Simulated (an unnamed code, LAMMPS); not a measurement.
# Free surface of aqueous Sr2+ and acetate, 4.6 mol of salt per kg of water at 360 K (102 atoms) in motion, part 2 of 3

Wanted: a short trajectory of free surface of aqueous Sr2+ and acetate, 4.6 mol of salt per kg of water at 360 K (102 atoms) with its pair distributions.

unnamed code; Kohn-Sham DFT, PBE+D4, PAW (set soft_2), plane waves.

The cell: 8 C, 32 O, 60 H and 2 Sr. The network of contacts between molecules at the start is that of the classical potential that made the cell. The concentration wasn't checked against solubility and may exceed it. The Brillouin zone is sampled at Γ only, in a cell whose shortest periodic width is 10 Å.

So far. Step 3 (Single point at the start): Neighbours are counted within 1.21 Å (H-O), 1.34 Å (H-C), 1.73 Å (O-C), 3.12 Å (O-Sr), 1.85 Å (C-C).

## (4) Dynamics at 360 K

A Langevin thermostat couples each atom to a heat bath, at the price of damped dynamics. The time step is 0.5 fs, short enough for the stretching of bonds to hydrogen.

input.yaml

```yaml
crystal:
  lattice:
    - [10.02244, 0.0, 0.0]
    - [0.0, 10.02244, 0.0]
    - [0.0, 0.0, 21.41834]
  atoms:
    [... the 102 atom lines of step 3 ...]
kpoints:
  mp_grid: { grid: [1, 1, 1] }
hamiltonian:
  xc: pbe
  dispersion: d4
scf:
  occupations: { method: fermi_dirac, width: 0.05 }
output:
  forces: true
md:
  timestep: 0.5
  n_steps: 340
  ensemble: nvt_langevin
  temperature: 360
  initial_velocities: maxwell_boltzmann
  seed: 717
```

Run with:

```console
$ dft run input.yaml --threads 4 --pin off --max-ram 8192MiB --backend cpu --events-out ev --progress --plain --runs-dir out
```

Numbers of over 12 decimals in the logs are rounded to 6 here.

Log:

```text
Warning: md: disabling space-group detection — thermal motion breaks the input geometry's symmetry, so no spatial operation reduces the k-mesh or symmetrises the density; time reversal is kept, so that k and −k are solved as one point where they differ and the mesh holds both, and exact exchange and, on two spinor components, a DFT+U term hold to it where the run has them: [...]
[...]
Crystal: 102 atoms, lattice volume = 2151.457 Å³
Basis set: ecut = 420 eV, 41979 PW (Γ), exchange–correlation on 144×144×288 points (8 copies of the dense FFT grid, shifted against one another)
Bands: 254, of which v1, the nominal top of the filled ones, is band 152 counted from 1 (151 counted from 0)
Symmetry: 1 space group operations
k-points: 1
[...]
SCF iter   1: F=—  HF=-28224.562925 eV  |F-HF|=—  |Δ(HF+E_count)|=         —  Δρ=2.58e-3  dr2=2.33e-1  ethr=1.77e-3  ⟨swp⟩=8.0  Hψ=1324  notcnv=0  defer=63
[...]
SCF iter   9: F=-28224.487970 eV  HF=-28224.487970 eV  |F-HF|=2.12e-8  |Δ(HF+E_count)|=   2.15e-7  Δρ=1.67e-6  dr2=3.89e-8  ethr=3.29e-11  ⟨swp⟩=5.0  Hψ=782  notcnv=0
SCF 1 converged in 9 iterations: F = -28224.487970 eV  dr2 = 3.89e-8
[...]
md step     0: t =     0.00 fs  T =   356.5 K  F+E_penalty+E_count = -28224.48797003 eV  E_kin = 4.699894 eV  (9 SCF iters)
[... from here on, the SCF cycles and remarks between the steps are left out ...]
md step     1: t =     0.50 fs  T =   357.6 K  F+E_penalty+E_count = -28224.52030836 eV  E_kin = 4.714826 eV  (8 SCF iters, 17 dispersion substeps)
md step     2: t =     1.00 fs  T =   357.9 K  F+E_penalty+E_count = -28224.52061506 eV  E_kin = 4.718906 eV  (8 SCF iters, 17 dispersion substeps)
md step     3: t =     1.50 fs  T =   351.6 K  F+E_penalty+E_count = -28224.49535999 eV  E_kin = 4.636269 eV  (8 SCF iters, 17 dispersion substeps)
md step     4: t =     2.00 fs  T =   346.7 K  F+E_penalty+E_count = -28224.46306805 eV  E_kin = 4.571310 eV  (8 SCF iters, 17 dispersion substeps)
md step     5: t =     2.50 fs  T =   353.9 K  F+E_penalty+E_count = -28224.48155895 eV  E_kin = 4.665676 eV  (6 SCF iters, 17 dispersion substeps)
md step     6: t =     3.00 fs  T =   366.0 K  F+E_penalty+E_count = -28224.60520565 eV  E_kin = 4.826138 eV  (6 SCF iters, 17 dispersion substeps)
md step     7: t =     3.50 fs  T =   376.4 K  F+E_penalty+E_count = -28224.82120203 eV  E_kin = 4.962634 eV  (6 SCF iters, 17 dispersion substeps)
md step     8: t =     4.00 fs  T =   393.4 K  F+E_penalty+E_count = -28225.06862020 eV  E_kin = 5.186601 eV  (6 SCF iters, 17 dispersion substeps)
md step     9: t =     4.50 fs  T =   407.5 K  F+E_penalty+E_count = -28225.26975824 eV  E_kin = 5.372294 eV  (6 SCF iters, 17 dispersion substeps)
md step    10: t =     5.00 fs  T =   417.6 K  F+E_penalty+E_count = -28225.35531764 eV  E_kin = 5.505255 eV  (8 SCF iters, 17 dispersion substeps)
md step    11: t =     5.50 fs  T =   421.2 K  F+E_penalty+E_count = -28225.31914610 eV  E_kin = 5.553253 eV  (6 SCF iters, 17 dispersion substeps)
md step    12: t =     6.00 fs  T =   411.6 K  F+E_penalty+E_count = -28225.21944504 eV  E_kin = 5.426752 eV  (6 SCF iters, 17 dispersion substeps)
md step    13: t =     6.50 fs  T =   407.5 K  F+E_penalty+E_count = -28225.12804902 eV  E_kin = 5.373261 eV  (6 SCF iters, 17 dispersion substeps)
md step    14: t =     7.00 fs  T =   406.1 K  F+E_penalty+E_count = -28225.07927993 eV  E_kin = 5.354100 eV  (6 SCF iters, 17 dispersion substeps)
md step    15: t =     7.50 fs  T =   404.5 K  F+E_penalty+E_count = -28225.07851797 eV  E_kin = 5.333659 eV  (6 SCF iters, 17 dispersion substeps)
md step    16: t =     8.00 fs  T =   401.0 K  F+E_penalty+E_count = -28225.08878082 eV  E_kin = 5.286766 eV  (6 SCF iters, 17 dispersion substeps)
md step    17: t =     8.50 fs  T =   398.1 K  F+E_penalty+E_count = -28225.08228699 eV  E_kin = 5.248443 eV  (6 SCF iters, 17 dispersion substeps)
md step    18: t =     9.00 fs  T =   397.3 K  F+E_penalty+E_count = -28225.07401536 eV  E_kin = 5.238576 eV  (6 SCF iters, 17 dispersion substeps)
md step    19: t =     9.50 fs  T =   400.0 K  F+E_penalty+E_count = -28225.07592720 eV  E_kin = 5.273853 eV  (6 SCF iters, 17 dispersion substeps)
md step    20: t =    10.00 fs  T =   399.0 K  F+E_penalty+E_count = -28225.06827376 eV  E_kin = 5.261218 eV  (8 SCF iters, 17 dispersion substeps)
md step    21: t =    10.50 fs  T =   397.9 K  F+E_penalty+E_count = -28225.03411496 eV  E_kin = 5.246729 eV  (6 SCF iters, 17 dispersion substeps)
md step    22: t =    11.00 fs  T =   388.9 K  F+E_penalty+E_count = -28224.97678293 eV  E_kin = 5.127383 eV  (6 SCF iters, 17 dispersion substeps)
md step    23: t =    11.50 fs  T =   382.2 K  F+E_penalty+E_count = -28224.92915928 eV  E_kin = 5.038862 eV  (6 SCF iters, 17 dispersion substeps)
md step    24: t =    12.00 fs  T =   380.6 K  F+E_penalty+E_count = -28224.92229880 eV  E_kin = 5.018144 eV  (6 SCF iters, 17 dispersion substeps)
[...]
md step   333: t =   166.50 fs  T =   339.7 K  F+E_penalty+E_count = -28226.47312272 eV  E_kin = 4.479100 eV  (6 SCF iters, 17 dispersion substeps)
md step   334: t =   167.00 fs  T =   339.1 K  F+E_penalty+E_count = -28226.47089415 eV  E_kin = 4.470619 eV  (6 SCF iters, 17 dispersion substeps)
md step   335: t =   167.50 fs  T =   339.6 K  F+E_penalty+E_count = -28226.46571639 eV  E_kin = 4.477686 eV  (6 SCF iters, 17 dispersion substeps)
md step   336: t =   168.00 fs  T =   346.4 K  F+E_penalty+E_count = -28226.46143493 eV  E_kin = 4.566760 eV  (6 SCF iters, 17 dispersion substeps)
md step   337: t =   168.50 fs  T =   345.1 K  F+E_penalty+E_count = -28226.46323312 eV  E_kin = 4.549525 eV  (6 SCF iters, 17 dispersion substeps)
md step   338: t =   169.00 fs  T =   345.3 K  F+E_penalty+E_count = -28226.48373505 eV  E_kin = 4.552399 eV  (6 SCF iters, 17 dispersion substeps)
md step   339: t =   169.50 fs  T =   350.3 K  F+E_penalty+E_count = -28226.53416411 eV  E_kin = 4.618141 eV  (6 SCF iters, 17 dispersion substeps)
md step   340: t =   170.00 fs  T =   365.5 K  F+E_penalty+E_count = -28226.60803213 eV  E_kin = 4.818897 eV  (8 SCF iters, 17 dispersion substeps)
SCF converged after 8 iterations
Free energy (F): -28226.608032 eV
[...]
Internal energy: -28226.608032 eV  (E = F + TS)
E sigma→0 (E₀):  -28226.608032 eV
Fermi energy:    -1.177327 eV
[...]
--- Forces (eV/Å), atoms counted from 1 ---
  atom   1  C      0.03510564    -1.40833775    -0.15045672
  atom   2  C      1.58516818    -0.03690216    -0.14005951
  atom   3  O     -1.43817047     0.93976988    -0.39586037
  atom   4  O      0.12580789    -0.27262760     0.11009899
  atom   5  H     -0.12020862     0.95472627     0.48804268
  atom   6  H      0.21916689     0.24098976    -0.21656127
  atom   7  H     -0.57477613    -0.82113218    -0.13734249
  atom   8  C     -0.51229878     2.89613422     2.13140409
  atom   9  C      0.26474341     0.44630353    -1.95276785
  atom  10  O      1.23621997    -0.93274851     1.15538457
  atom  11  O     -0.61021119    -0.09383374    -0.00581046
  atom  12  H      0.19962345    -1.01103179    -1.03506006
  atom  13  H      0.12928116    -0.72329606    -0.21168312
  atom  14  H     -0.31784879    -0.65949094    -0.37891862
[...]
atom 101  Sr    -0.22784909     0.71651762     0.68476886
  atom 102  Sr    -0.18949328    -0.60251793     0.12210752
  max |Σ_I F_I| component: 6.58e-5 eV/Å
--- MD trajectory: 340 steps, t = 0.0 → 170.0 fs ---
  final state: T = 365.5 K   F+E_penalty+E_count = -28226.60803213 eV   E_kin = 4.818897 eV
```

Run time: 40 min. Hardware: 4 threads of Arm Neoverse V2, shared host; peak memory 2.1 GiB.

The program notes that it switched symmetry off.

Rows from the run:

```tsv
time (fs)	T (K)	potential (meV/atom)
0.0	356	0.0
11.5	382	-4.3
22.5	360	-4.8
34.0	349	-4.9
45.5	389	-13.2
56.5	380	-16.7
68.0	411	-19.3
79.5	383	-19.1
90.5	362	-19.8
102.0	356	-21.5
113.5	324	-18.8
124.5	321	-15.7
136.0	351	-16.0
147.5	351	-17.6
158.5	354	-18.2
170.0	365	-20.8
```

Mean square displacement from the first frame to the last: C 0.27 Å², O 0.37 Å², H 0.90 Å², Sr 0.21 Å².

The mean square displacement by time lag:

```tsv
time lag (fs)	C (Å²)	H (Å²)	O (Å²)	Sr (Å²)
0.5	2.0e-5	2.3e-4	1.5e-5	4.2e-6
4.0	0.00117	0.0124	9.1e-4	2.6e-4
7.5	0.00350	0.0333	0.00301	8.4e-4
14.5	0.00890	0.0902	0.0103	0.00292
18.0	0.0112	0.117	0.0151	0.00433
21.5	0.0133	0.143	0.0206	0.00595
25.0	0.0157	0.169	0.0268	0.00780
28.5	0.0186	0.191	0.0334	0.00987
35.5	0.0257	0.220	0.0477	0.0147
39.0	0.0296	0.228	0.0553	0.0175
42.5	0.0338	0.235	0.0632	0.0206
46.0	0.0384	0.242	0.0713	0.0240
49.5	0.0433	0.252	0.0798	0.0276
56.5	0.0540	0.272	0.0975	0.0356
60.0	0.0596	0.284	0.107	0.0400
63.5	0.0654	0.297	0.116	0.0447
67.0	0.0718	0.312	0.126	0.0497
70.5	0.0789	0.329	0.136	0.0550
77.5	0.0946	0.361	0.155	0.0663
81.0	0.103	0.377	0.165	0.0722
85.0	0.111	0.394	0.176	0.0792
```

The drift taken off is the plain mean over atoms, not the centre of mass, so with hydrogen in the cell the heavy atoms' values at short lags are too large.

Over the second half of 170 fs the temperature averages 354 K with swings of 19 K r.m.s. From first frame to last H has the largest mean square displacement, 0.90 Å² at the end; the farthest move is 2.30 Å. The count of bonds goes from 88 in the first frame to 87 in the last, by one set of cutoffs: 1 pairs passed out of them and 0 came within. The run spans 0.17 ps, too short for its means to be equilibrium values.

## (5) Local order late in the run

The g(r) is a mean over the second half; what follows it is taken at the last frame.

Bonds before and after, by the cutoffs listed below:

```tsv
pair	bonds before	bonds after	mean before (Å)	mean after (Å)	spread before (Å)	spread after (Å)
H-O	48	48	1.000	0.989	0.000	0.027
H-C	12	12	1.117	1.121	0.033	0.035
O-C	8	8	1.251	1.275	0.028	0.023
O-Sr	16	15	2.669	2.679	0.180	0.159
C-C	4	4	1.518	1.533	0.026	0.027
```

Mean of 14 frames; normalised to the volume that the atoms fill. g(r), total and by pair (bins of 0.2 Å):

```tsv
r (Å)	total	H-H	H-O	H-C	H-Sr	O-O	O-C
0.90	4.21	0.00	11.40	0.00	0.00	0.00	0.00
1.10	2.71	0.00	4.25	12.40	0.00	0.00	0.00
1.30	0.58	0.01	0.00	0.06	0.00	0.00	11.62
1.50	1.17	2.70	0.10	0.00	0.00	0.00	0.00
1.70	0.81	1.32	0.96	0.00	0.00	0.00	0.00
1.90	0.78	0.83	1.33	0.02	0.00	0.00	0.00
2.10	0.79	0.80	0.78	2.31	0.00	0.14	0.00
2.30	0.82	1.19	0.32	1.36	0.00	0.80	1.73
2.50	0.92	1.23	0.60	0.82	0.00	0.30	1.55
2.70	1.11	1.11	0.78	1.21	0.10	2.33	0.00
2.90	1.23	1.06	1.23	0.75	1.13	2.58	0.00
3.10	1.40	1.06	1.83	0.72	3.66	1.87	0.26
3.30	1.58	1.17	2.06	0.99	4.63	1.75	0.67
3.50	1.36	1.28	1.50	0.99	1.67	1.35	1.96
3.70	1.29	1.27	1.33	1.34	0.66	1.33	1.58
3.90	1.21	1.19	1.20	1.47	1.19	1.08	1.31
4.10	1.09	1.20	0.98	1.15	0.71	1.25	1.04
4.30	1.06	0.99	1.06	0.91	0.72	1.10	1.84
4.50	1.04	1.08	0.94	1.21	1.23	1.05	0.89
4.70	1.08	1.08	1.11	0.89	1.23	1.07	1.32
4.90	1.06	0.99	1.03	1.10	1.60	1.10	1.27
5.10	1.05	1.01	1.02	1.15	1.23	1.14	0.91
5.30	1.08	0.99	1.10	1.01	1.06	1.25	1.31
5.50	1.05	0.97	1.08	1.19	1.48	1.12	0.95
5.70	1.10	0.98	1.19	1.10	1.90	0.99	1.15
5.90	1.02	0.98	1.05	0.94	1.09	1.16	1.02
6.10	1.01	1.01	0.99	1.02	1.07	0.90	1.19
6.30	1.03	0.97	0.99	0.96	0.93	1.00	1.82
```

Bonds by pair of elements; cutoffs follow the first minimum of g(r), held within bounds set by covalent radii, and pairs that aren't listed don't count as bonded:

```tsv
pair A-B	cutoff (Å)	bonds	mean length (Å)	spread (Å)	shortest (Å)	B about A	A about B
H-O	1.21	48	0.989	0.027	0.934	0.8	1.5
H-C	1.34	12	1.12	0.035	1.07	0.2	1.5
O-C	1.73	8	1.27	0.023	1.25	0.25	1
O-Sr	3.38	15	2.68	0.159	2.38	0.469	7.5
C-C	1.85	4	1.53	0.027	1.50	1	1
```

How many atoms have how many bonded neighbours:

```tsv
element	mean	1	2	3	4	7	8
C	3.5	0	0	4	4	0	0
H	1	60	0	0	0	0	0
O	2.22	3	19	10	0	0	0
Sr	7.5	0	0	0	0	1	1
```

Bond angles, per cent of each kind in bins of 5°:

```tsv
angle (°)	O-Sr-O	H-O-H	H-O-Sr	H-C-H	C-C-H
45–50	2.0	0.0	0.0	0.0	0.0
50–55	0.0	0.0	0.0	0.0	0.0
55–60	0.0	0.0	0.0	0.0	0.0
60–65	4.1	0.0	0.0	0.0	0.0
65–70	2.0	0.0	0.0	0.0	0.0
70–75	16.3	0.0	0.0	0.0	0.0
75–80	10.2	0.0	0.0	0.0	0.0
80–85	8.2	0.0	0.0	0.0	0.0
85–90	8.2	0.0	0.0	0.0	0.0
90–95	6.1	8.3	0.0	0.0	0.0
95–100	2.0	16.7	5.0	0.0	8.3
100–105	8.2	29.2	10.0	8.3	25.0
105–110	0.0	33.3	15.0	41.7	25.0
110–115	2.0	4.2	10.0	33.3	16.7
115–120	0.0	8.3	20.0	8.3	25.0
120–125	4.1	0.0	15.0	8.3	0.0
125–130	0.0	0.0	10.0	0.0	0.0
130–135	8.2	0.0	5.0	0.0	0.0
135–140	2.0	0.0	0.0	0.0	0.0
140–145	4.1	0.0	10.0	0.0	0.0
145–150	4.1	0.0	0.0	0.0	0.0
150–155	2.0	0.0	0.0	0.0	0.0
155–160	2.0	0.0	0.0	0.0	0.0
160–165	0.0	0.0	0.0	0.0	0.0
165–170	2.0	0.0	0.0	0.0	0.0
170–175	0.0	0.0	0.0	0.0	0.0
175–180	2.0	0.0	0.0	0.0	0.0
```

Bond angles (no mean is given where the spread exceeds 20°):

```tsv
angle	count	mean (°)	spread (°)
O-Sr-O	49	-	-
H-O-H	24	104	5.9
H-O-Sr	20	118	12.1
H-C-H	12	110	5.3
C-C-H	12	108	6.4
```

Hydrogen bonds between water molecules (O–O under 3.5 Å, H–O···O angle under 30°):

```tsv
hydrogen bonds to other water	molecules
0	2
1	10
2	6
3	2
4	4
```

First shells of the ions:

```tsv
ion	count	shell	mean number
Sr	2	water O within 3.4 A	5
```

Bond length by coordination (bonds to H left out):

```tsv
element	coordination	atoms	mean bond length (Å)
C	3	4	1.36
C	4	4	1.53
O	1	3	1.27
O	2	5	1.98
O	3	10	2.67
Sr	7	1	2.61
Sr	8	1	2.74
```

By these cutoffs 50 % of C atoms have 3 and as many 4, all H atoms have 1, 59 % of O atoms have 2 and 50 % of Sr atoms have 7 and as many 8 bonded neighbours. The 24 water molecules hold 1.83 hydrogen bonds each to other water on average, with a mean O–O distance of 2.84 Å. Ion shells in this frame: Sr 5.0 (water O within 3.4 Å).

(Part 2 of 3 ends here.)

[Logs are printed without paths, hosts, clocks, repeated set-up lines and the standing remarks that a program may print on its own settings, such as how far it seeks lower states.]

[Hosts, paths, dates, database ids (printed as entryN), source tags and the programs' standing remarks are cut or masked in the printed files.]
